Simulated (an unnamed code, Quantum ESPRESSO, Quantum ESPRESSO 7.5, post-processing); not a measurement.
# Cu chain with one N atom in line: ballistic transmission

Aim: the zero-bias transmission with pwcond for this junction: Cu chain with one N atom in line.

Calculated with Quantum ESPRESSO 7.5; plane-wave DFT, PBE, GBRV ultrasoft pseudopotentials (cross-check by the unnamed code with PAW datasets).

This is a report of a sequence of runs, with most program output left out.

## 1. Set-up

The cell holds 11 atoms: 10 Cu and 1 N. Cell: a = 7.500 Å, b = 7.500 Å, c = 24.115 Å, α = 90.0°, β = 90.0°, γ = 90.0°. Regions: left lead, 5 atoms (5 Cu); channel, 1 atom (1 N); right lead, 5 atoms (5 Cu). Vacuum lies along a and b. The structure is stacked along c, and the current runs across the ab planes.

This run has no spin polarisation although its electron count is odd. A spin-polarised state was not tried and may lie lower.

## 2. SCF with pw.x

One periodic cell holds a stretch of lead, the junction and more lead; the atoms stay as built.

The input, scf.in:

```
&control
  prefix = 'scf'
  outdir = './out'
  pseudo_dir = './pseudo'
  calculation = 'scf'
  tprnfor = .true.
/
&system
  ibrav = 0
  nat = 11
  ntyp = 2
  ecutwfc = 34
  ecutrho = 170
  occupations = 'smearing'
  smearing = 'mv'
  degauss = 0.01
/
&electrons
  conv_thr = 1e-07
  mixing_beta = 0.25
  electron_maxstep = 120
  mixing_mode = 'local-TF'
/
ATOMIC_SPECIES
  Cu  63.5460  cu_pbe_v1.2.uspp.F.UPF
  N   14.0070  n_pbe_v1.2.uspp.F.UPF
CELL_PARAMETERS angstrom
  7.50000000000000 0.00000000000000 0.00000000000000
  0.00000000000000 7.50000000000000 0.00000000000000
  0.00000000000000 0.00000000000000 24.11480000000000
ATOMIC_POSITIONS crystal
  Cu  0.500000000000 0.500000000000 0.000000000000
  Cu  0.500000000000 0.500000000000 0.095377112810
  Cu  0.500000000000 0.500000000000 0.190754225621
  Cu  0.500000000000 0.500000000000 0.286131338431
  Cu  0.500000000000 0.500000000000 0.381508451242
  N   0.500000000000 0.500000000000 0.452311443595
  Cu  0.500000000000 0.500000000000 0.523114435948
  Cu  0.500000000000 0.500000000000 0.618491548758
  Cu  0.500000000000 0.500000000000 0.713868661569
  Cu  0.500000000000 0.500000000000 0.809245774379
  Cu  0.500000000000 0.500000000000 0.904622887190
K_POINTS automatic
  1 1 3 0 0 0
```

The run is started by

```
$ OMP_NUM_THREADS=1 mpirun -n 2 pw.x -nk 1 -in scf.in > scf.out
```

Read from the output:

| Item | Value |
| --- | --- |
| free energy | -55187.8821 eV |
| Fermi energy | -3.403 eV |

The run needed 55 iterations to bring the estimated error under 1e-07 Ry; the largest force on any atom, held or free, is 0.50 eV/Å.

## 3. The open system

prefixt takes both regions from one run: the lead from 0 to bdl, the scattering region from bdl to bds (units of alat). ikind = 1 puts the same lead on both sides. The program's T_tot counts both spins in a run without spin; the tables below give T per spin.

The input, cond.in:

```
&inputcond
  outdir = './out'
  prefixt = 'scf'
  tran_file = 'cond.dat'
  bdl = 0.6133333333
  bds = 3.2153066667
  ikind = 1
  ewind = 4.0
  epsproj = 1e-05
  nz1 = 7
  energy0 = 2.0
  denergy = -0.1
/
1
  0.00000000 0.00000000 1.00000000
41
```

The run is started by

```
$ OMP_NUM_THREADS=1 mpirun -n 2 pwcond.x -in cond.in > cond.out
```

The run finished, but its numbers are not taken as the system's. The fault: channel counts that the second code doesn't bear out, a failure of the reduced basis or of the integration along z.

## 4. Transmission with pwcond.x

cond.w.in, as its differences from the input of step 3:

```diff
@@ -3,3 +3,3 @@
   prefixt = 'scf'
-  tran_file = 'cond.dat'
+  tran_file = 'cond.w.dat'
   bdl = 0.6133333333
@@ -9,3 +9,3 @@
   epsproj = 1e-05
-  nz1 = 7
+  nz1 = 11
   energy0 = 2.0
```

The run is started by

```
$ OMP_NUM_THREADS=1 mpirun -n 2 pwcond.x -in cond.w.in > cond.w.out
```

The run finished, but its numbers are not taken as the system's. The fault: channel counts that the second code doesn't bear out, a failure of the reduced basis or of the integration along z.

## 5. The open system, with nenergy = 0

Another try, with an input changed as a hurried user might.

cond.bad.in, as its differences from the input of step 3:

```diff
@@ -3,3 +3,3 @@
   prefixt = 'scf'
-  tran_file = 'cond.dat'
+  tran_file = 'cond.bad.dat'
   bdl = 0.6133333333
@@ -15,2 +15,2 @@
   0.00000000 0.00000000 1.00000000
-41
+0
```

The run is started by

```
$ OMP_NUM_THREADS=1 mpirun -n 2 pwcond.x -in cond.bad.in > cond.bad.out
```

The run finished, but its numbers are not taken as the system's. The fault: no energies.

## 6. The same in the unnamed code

As a check, the same structure is run in the unnamed code.

Level of this step: plane-wave DFT, PBE, unnamed-code PAW (unnamed code).

The input, input.yaml:

```yaml
crystal:
  lattice:
    - [7.5, 0.0, 0.0]
    - [0.0, 7.5, 0.0]
    - [0.0, 0.0, 24.1148]
  atoms:
    - { symbol: Cu, position: [0.5, 0.5, 0.0] }
    - { symbol: Cu, position: [0.5, 0.5, 0.0953771128] }
    - { symbol: Cu, position: [0.5, 0.5, 0.1907542256] }
    - { symbol: Cu, position: [0.5, 0.5, 0.2861313384] }
    - { symbol: Cu, position: [0.5, 0.5, 0.3815084512] }
    - { symbol: "N", position: [0.5, 0.5, 0.4523114436] }
    - { symbol: Cu, position: [0.5, 0.5, 0.5231144359] }
    - { symbol: Cu, position: [0.5, 0.5, 0.6184915488] }
    - { symbol: Cu, position: [0.5, 0.5, 0.7138686616] }
    - { symbol: Cu, position: [0.5, 0.5, 0.8092457744] }
    - { symbol: Cu, position: [0.5, 0.5, 0.9046228872] }
kpoints:
  mp_grid: { grid: [1, 1, 4] }
hamiltonian:
  xc: pbe
scf:
  occupations: { method: fermi_dirac, width: 0.1 }
  convergence: { dr2_threshold: 1.0e-08 }
output:
  transmission:
    leads: [[0, 1]]
    e_range: [-2.0, 2.0]
    de: 0.05
    kmesh: [1, 1]
    reduced_basis: true
  write_potential: true
  write_density: true
  volumetric_format: npy
  elf: true
```

The run is started by

```
$ dft run input.yaml --threads 2 --pin off --max-ram 4096MiB --backend cpu --events-out ev --progress --plain --runs-dir out
```

Wall time 2.1 min (2 threads); peak memory 2 GiB.

This step gave:

| Property | Result |
| --- | --- |
| free energy | -66613.8710 eV |
| energy at zero smearing | -66613.5935 eV |
| smearing term TS | 0.5549 eV |
| Fermi energy | -3.284 eV |
| symmetry operations | 16 |
| transmission at the Fermi level, one spin | 0.5738 |
| lead channels at the Fermi level, one spin | 1 |
| step of the lead's Hamiltonian over a period | 32.7 meV |

Per spin. The transmission by energy, zero at the Fermi level:

```
energy (eV)  transmission
     -2.000         0.307
     -1.800         0.664
     -1.750         0.826
     -1.600         0.380
     -1.400         0.248
     -1.200         0.393
     -1.050          1.45
     -1.000          1.42
     -0.800         0.990
     -0.600         0.871
     -0.400         0.889
     -0.200         0.708
      0.000         0.574
      0.200         0.473
      0.400         0.396
      0.600         0.339
      0.800         0.298
      1.000         0.268
      1.200         0.246
      1.400         0.228
      1.600         0.214
      1.800         0.201
      2.000         0.188
```

Per spin. Table of open channels by energy, zero at the Fermi level:

```
energy (eV)  open channels
      -2.00              1
      -1.85              1
      -1.70              3
      -1.60              3
      -1.45              3
      -1.30              3
      -1.15              4
      -1.05              4
      -0.90              6
      -0.75              6
      -0.60              6
      -0.50              4
      -0.35              4
      -0.20              3
      -0.05              1
       0.00              1
       0.05              1
       0.20              1
       0.35              1
       0.50              1
       0.60              1
       0.75              1
       0.90              1
       1.05              1
       1.15              1
       1.30              1
       1.45              1
       1.60              1
       1.70              1
       1.85              1
       2.00              1
```

ELF in the ca plane at fractional y = 0.500, with atoms of Cu and N within 0.2 Å of it. It is the smooth field of the valence electrons, not physical close to the nuclei.

Values, 11 rows by 16 columns, each cell a mean:
```
0.02 0.01 0.01 0.01 0.01 0.02 0.01 0.00 0.00 0.00 0.00 0.01 0.02 0.02 0.01 0.01
0.07 0.05 0.05 0.04 0.06 0.07 0.05 0.04 0.01 0.01 0.03 0.04 0.07 0.07 0.03 0.05
0.16 0.16 0.14 0.12 0.17 0.19 0.15 0.12 0.07 0.07 0.12 0.14 0.19 0.18 0.12 0.14
0.19 0.24 0.18 0.20 0.22 0.23 0.24 0.19 0.32 0.34 0.19 0.23 0.24 0.22 0.20 0.18
0.30 0.21 0.29 0.21 0.24 0.26 0.22 0.30 0.59 0.63 0.28 0.22 0.25 0.26 0.20 0.30
0.61 0.19 0.57 0.25 0.39 0.43 0.24 0.59 0.53 0.53 0.55 0.27 0.38 0.45 0.22 0.60
0.22 0.22 0.21 0.20 0.21 0.22 0.22 0.22 0.55 0.60 0.22 0.22 0.23 0.21 0.20 0.21
0.20 0.23 0.18 0.18 0.22 0.24 0.22 0.18 0.22 0.23 0.18 0.22 0.24 0.22 0.19 0.18
0.14 0.12 0.11 0.09 0.14 0.15 0.11 0.09 0.04 0.04 0.09 0.11 0.15 0.14 0.09 0.11
0.05 0.03 0.03 0.02 0.04 0.05 0.03 0.02 0.01 0.00 0.02 0.03 0.05 0.04 0.02 0.03
0.01 0.01 0.01 0.00 0.01 0.01 0.00 0.00 0.00 0.00 0.00 0.00 0.01 0.01 0.00 0.01
```
Columns run along c (16.0 Å, from fractional 0.09 to 0.75 of the cell), rows up along a (7.5 Å). Atoms in or near the plane, at fractional coordinates: Cu at (0.10, 0.50), Cu at (0.19, 0.50), Cu at (0.29, 0.50), Cu at (0.38, 0.50), N at (0.45, 0.50), Cu at (0.52, 0.50), Cu at (0.62, 0.50), Cu at (0.71, 0.50).

Electrostatic potential energy in the ca plane at fractional y = 0.500, with atoms of Cu and N within 0.2 Å of it. With pseudopotentials it is smooth inside the atoms' cores, unlike the true potential.

Ten even steps from '0' (-55 eV) to '9' (2 eV), each cell a mean:
```
99999999999999999999999999999999999999999999
99999999999999999999999999999999999999999999
99999999999999999999999999999999999999999999
99999999999999999999999999999999999999999999
99999999999999999999999999999999999999999999
99999999999999999999999999999999999999999999
99999999999999999999999999999999999999999999
66899876789976689986679988987678998668998767
11478621268731158841137623762026884114885113
00168400048610027720005200440003861001773000
00278500158610038730016401550004872002784001
43689853589863478864368867885347986446887435
88999988899988899998899999998889999889999888
99999999999999999999999999999999999999999999
99999999999999999999999999999999999999999999
99999999999999999999999999999999999999999999
99999999999999999999999999999999999999999999
99999999999999999999999999999999999999999999
99999999999999999999999999999999999999999999
99999999999999999999999999999999999999999999
```
Columns run along c (16.0 Å, from fractional 0.09 to 0.75 of the cell; values clipped at the 3rd and 97th percentile), rows up along a (7.5 Å). Atoms in or near the plane, at fractional coordinates: Cu at (0.10, 0.50), Cu at (0.19, 0.50), Cu at (0.29, 0.50), Cu at (0.38, 0.50), N at (0.45, 0.50), Cu at (0.52, 0.50), Cu at (0.62, 0.50), Cu at (0.71, 0.50).

## 7. All levels side by side

All levels:

```
                   step  T at the Fermi level (per spin)  conductance (G0)  r.m.s. T(E) from the first  CPU time of the step (s)  peak memory (GiB)
                unnamed                           0.5738                 -                           0                     240.5              1.998
                 pwcond                           0.5925            0.5925                      0.4582                         -                  -
pwcond, changed setting                            0.591             0.591                      0.4668                         -                  -
```

Per spin. The transmission by energy, zero at the Fermi level:

```
energy (eV)  unnamed  pwcond  pwcond, changed setting
      -2.00   0.307       0                        0
      -1.90   0.155       0                        0
      -1.80   0.664       0                        0
      -1.70   0.662       0                        0
      -1.60   0.380       0                        0
      -1.40   0.248       0                        0
      -1.30   0.289       0                        0
      -1.20   0.393       0                        0
      -1.00    1.42   0.256                    0.217
      -0.90    1.22    1.17                     1.27
      -0.80   0.990   0.555                    0.658
      -0.60   0.871       0                        0
      -0.50   0.889   0.829                    0.844
      -0.30   0.849   0.359                    0.108
      -0.20   0.708   0.654                    0.654
      -0.10   0.630       0                        0
       0.00   0.574   0.593                    0.591
       0.10   0.521   0.530                    0.528
       0.20   0.473   0.466                    0.465
       0.30   0.432       0                        0
       0.50   0.365       0                        0
       0.60   0.339       0                        0
       0.80   0.298       0                        0
       0.90   0.282       0                        0
       1.00   0.268       0                        0
       1.20   0.246       0                        0
       1.30   0.237       0                        0
       1.40   0.228       0                        0
       1.60   0.214       0                        0
       1.70   0.207       0                        0
       1.90   0.194       0                        0
       2.00   0.188       0                        0
```

## 8. Outcome

```
conductance by pwcond, in doubt : 0.593 G₀
conductance by unnamed          : 0.574 G₀
```

**Reading.** pwcond (PBE, GBRV ultrasoft) gives 0.593 G₀ and the unnamed code (PAW) 0.574 G₀ a cell at the Fermi level; the pwcond value is in doubt, since it shows channel counts that the second code doesn't bear out, a failure of the reduced basis or of the integration along z. No independent third code was run. The unnamed code for its part finds a step of 33 meV across the lead's period inside the junction cell, more than a lead should have. The geometry is as built, not relaxed, and the leads are short.

[Logs are printed without paths, hosts, clocks, repeated set-up lines and the standing remarks that a program may print on its own settings, such as how far it seeks lower states.]

[Hosts, paths, dates, database ids (printed as entryN), source tags and the programs' standing remarks are cut or masked in the printed files.]

[Maps of the electrostatic potential energy from the unnamed code leave out the sawtooth potential of an applied field or a dipole correction, so their vacuum need not be flat; planar profiles and work functions include it.]
